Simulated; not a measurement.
# A defect in a wire: (2,2) SiC nanotube, vacancy of one Si, part 2 of 5

Aim: how much does this defect scatter, and at which energies?

DFT PBE, plane waves, PAW; relaxation of a wire's period (the session's first sound run).

So far. Step 2 (Relaxing the period): The cell's length comes to 3.160 Å with spin left out.

## (3) The wire at its relaxed period

This step: DFT PBE, plane waves, PAW; channels and complex bands of a perfect wire.

At the relaxed period the Bloch states of the perfect wire are found at each energy: those that move forward count the open channels, and those that decay describe how a disturbance dies away inside the wire itself. An energy step of 0.035 eV is under the 0.039 eV that the program asks for its thermal average at 300 K.

File input.yaml:

```yaml
crystal:
  lattice:
    - [10.219, 0.0, 0.0]
    - [0.0, 10.219, 0.0]
    - [0.0, 0.0, 3.159746975]
  atoms:
    - { symbol: Si, position: [0.347178747, 0.460978653, 0.0] }
    - { symbol: C, position: [0.456780478, 0.321536896, 0.0] }
    - { symbol: C, position: [0.543185094, 0.678428676, 0.0] }
    - { symbol: Si, position: [0.652786825, 0.538986919, 0.0] }
    - { symbol: C, position: [0.321536896, 0.543185094, 0.5] }
    - { symbol: Si, position: [0.460978653, 0.652786825, 0.5] }
    - { symbol: Si, position: [0.538986919, 0.347178747, 0.5] }
    - { symbol: C, position: [0.678428676, 0.456780478, 0.5] }
kpoints:
  mp_grid: { grid: [1, 1, 26] }
scf:
  occupations: { method: fermi_dirac, width: 0.05 }
hamiltonian:
  xc: pbe
output:
  transmission:
    e_range: [-1.26, 1.26]
    de: 0.035
    kmesh: [1, 1]
    reduced_basis: true
    leads: [[0, 0]]
basis:
  ecutwfc: "350 eV"
```

Command:

```
$ dft run input.yaml --threads 4 --pin off --max-ram 16384MiB --backend cpu --events-out ev --progress --plain --runs-dir out
```

Numbers of over 12 decimals in the logs are rounded to 6 here.

The log of the run:

```text
Warning: basis.ecutwfc = 350 eV is below the records' recommended 420 eV, and the density's cutoff is lower with it unless basis.ecutrho_ratio is high enough to keep the records' density cutoff: compare with a run at a higher cutoff
[...]
Crystal: 8 atoms, lattice volume = 329.966 Å³
Basis set: ecut = 350 eV, 4921 PW (Γ)
Bands: 24, of which v1, the nominal top of the filled ones, is band 16 counted from 1 (15 counted from 0)
Symmetry: 8 space group operations
[...]
k-points: 14 of 26
[...]
SCF iter   1: F=—  HF=-3540.882512 eV  |F-HF|=—  |Δ(HF+E_count)|=         —  Δρ=3.32e-3  dr2=2.73e-2  ethr=1.77e-3  ⟨swp⟩=9.9  Hψ=2494  notcnv=0
[...]
SCF iter   7: F=-3540.885242 eV  HF=-3540.885242 eV  |F-HF|=1.65e-8  |Δ(HF+E_count)|=   2.04e-7  Δρ=2.67e-6  dr2=2.41e-8  ethr=3.13e-10  ⟨swp⟩=10.9  Hψ=1724  notcnv=0
SCF 1 converged in 7 iterations: F = -3540.885242 eV  dr2 = 2.41e-8
[...]
transmission: 4 of 24 steps passed
transmission: 8 of 24 steps passed
[...]
transmission: 24 of 24 steps passed
Second SCF, for the conductance: iteration 1, dr2 5.001e-8 eV
Second SCF, for the conductance: iteration 2, dr2 1.020e-8 eV
Second SCF, for the conductance: iteration 3, dr2 2.325e-9 eV
transmission: 4 of 24 steps passed
transmission: 8 of 24 steps passed
[...]
transmission: 24 of 24 steps passed
SCF converged after 7 iterations
Free energy (F): -3540.885242 eV
[...]
Internal energy: -3540.885242 eV  (E = F + TS)
E sigma→0 (E₀):  -3540.885242 eV
Entropy (-TS):   -0.000000 eV (-0.000 meV/atom)
Fermi energy:    -0.764158 eV
[...]
--- Band table (eV; the first three rows and the last of 14) ---
  k-point 0: bands = [... 12 lower, -3.1824, -3.0865, -2.6594, -2.1523, 0.4314, 1.7059, 1.9401, 1.9401, ... 4 higher]
  k-point 1: bands = [... 12 lower, -3.1515, -3.1515, -2.6657, -2.0879, 0.4510, 1.7988, 1.9686, 1.9686, ... 4 higher]
  k-point 2: bands = [... 12 lower, -3.0765, -3.0765, -2.6934, -1.9348, 0.5050, 2.0183, 2.0183, 2.0660, ... 4 higher]
  k-point 13: bands = [... 12 lower, -3.6691, -3.6691, -1.9860, -1.9860, -0.0103, -0.0103, 1.6771, 1.6771, ... 4 higher]
--- Transmission ---
  basis      : 761 plane waves across, 4 finite elements along
  points     : 1, standing for a mesh of 1 x 1
  filling    : by a second SCF (3 iterations) under fermi_dirac of width 0.025852 eV on a mesh of 1 x 1 x 33, whose Fermi level is -0.763671 eV
  energies   : 73 from -1.260000 to 1.260000 eV about the Fermi level, 0.035000 eV apart; the leads are filled to 0.000000 eV, and channels, transmission and decay are at 0.000000 eV
  crystal 0  : Si4C4, at the sites [0, 0], period 3.1597 Å: whole cells are its period
    offset         : up to 0.0000 Å between an atom of the period and one for which it stands
    filled         : 3.9 meV over the level at which it is neutral
    channels       : 0.000000e0 a spin
    conductance    : 6.2158e1 S/m² at 300 K; may be off by some 0.4 % by where its bands' edges are placed, 0.7 % from the distance to neutral
    slowest decay  : 0.2792 /Å at (0.0000, 0.0000)
```

Run time: 3.6 min. Hardware: 4 threads of Arm Neoverse V2, shared host; peak memory 1.3 GiB.

This step gave:

* channels at the energy nearest the Fermi level, one spin: 0
* conductance of the lead as this run defines it: 8.38e-13 G₀
* slowest decay in the lead at the energy nearest the Fermi level: 0.2792 Å⁻¹
* band gap: 1.512 eV

Open channels of the lead, one spin against energy, zero at the Fermi level:

| energy (eV) | open channels of the lead, one spin |
| --- | --- |
| -1.190 | 2 |
| -1.085 | 2 |
| -1.015 | 2 |
| -0.910 | 2 |
| -0.805 | 2 |
| -0.700 | 0 |
| -0.595 | 0 |
| -0.490 | 0 |
| -0.385 | 0 |
| -0.315 | 0 |
| -0.210 | 0 |
| -0.105 | 0 |
| 0.000 | 0 |
| 0.105 | 0 |
| 0.210 | 0 |
| 0.315 | 0 |
| 0.385 | 0 |
| 0.490 | 0 |
| 0.595 | 0 |
| 0.700 | 0 |
| 0.805 | 2 |
| 0.910 | 2 |
| 1.015 | 2 |
| 1.085 | 2 |
| 1.190 | 2 |

The slowest values at each energy, most degenerate partners merged, listed up to 1.5 1/Å. Table of Im kz of the slowest decaying states by energy, zero at the Fermi level:

| energy (eV) | decay 1 (Å⁻¹) | decay 2 (Å⁻¹) | decay 3 (Å⁻¹) | decay 4 (Å⁻¹) |
| --- | --- | --- | --- | --- |
| -1.26 | 0.243 | 0.251 | 0.319 | 0.524 |
| -1.16 | 0.201 | 0.259 | 0.320 | 0.532 |
| -1.05 | 0.240 | 0.266 | 0.321 | 0.538 |
| -0.94 | 0.264 | 0.272 | 0.322 | 0.543 |
| -0.84 | 0.278 | 0.282 | 0.323 | 0.546 |
| -0.77 | 0.282 | 0.291 | 0.323 | 0.548 |
| -0.67 | 0.109 | 0.287 | 0.301 | 0.324 |
| -0.56 | 0.157 | 0.291 | 0.309 | 0.324 |
| -0.46 | 0.192 | 0.295 | 0.315 | 0.324 |
| -0.35 | 0.219 | 0.298 | 0.318 | 0.323 |
| -0.24 | 0.241 | 0.300 | 0.320 | 0.323 |
| -0.14 | 0.260 | 0.302 | 0.320 | 0.322 |
| -0.04 | 0.275 | 0.303 | 0.319 | 0.321 |
| 0.00 | 0.279 | 0.303 | 0.318 | 0.321 |
| 0.04 | 0.283 | 0.303 | 0.317 | 0.320 |
| 0.14 | 0.294 | 0.303 | 0.313 | 0.319 |
| 0.24 | 0.302 | 0.302 | 0.307 | 0.317 |
| 0.35 | 0.276 | 0.299 | 0.308 | 0.315 |
| 0.46 | 0.219 | 0.295 | 0.312 | 0.313 |
| 0.56 | 0.171 | 0.289 | 0.310 | 0.315 |
| 0.67 | 0.114 | 0.280 | 0.308 | 0.316 |
| 0.77 | 0.267 | 0.304 | 0.316 | 0.324 |
| 0.84 | 0.255 | 0.302 | 0.315 | 0.316 |
| 0.94 | 0.229 | 0.298 | 0.304 | 0.312 |
| 1.05 | 0.187 | 0.293 | 0.294 | 0.308 |
| 1.16 | 0.104 | 0.281 | 0.290 | 0.303 |
| 1.26 | 0.269 | 0.285 | 0.296 | 0.419 |

By hand: a barrier of this wire, of length L, would pass T ∝ exp(−2κL) at this energy; with κ = 0.279 Å⁻¹ one decade takes ln 10 / (2κ) = 4.12 Å.

At the computed energy nearest the Fermi level there are 0 channels a spin, and the thermal average gives 8.4e-13 G₀; the gap is 1.51 eV.

(Part 2 of 5 ends here.)

[Logs are printed without paths, hosts, clocks, repeated set-up lines and the standing remarks that a program may print on its own settings, such as how far it seeks lower states.]

[Hosts, paths, dates, database ids (printed as entryN), source tags and the programs' standing remarks are cut or masked in the printed files.]
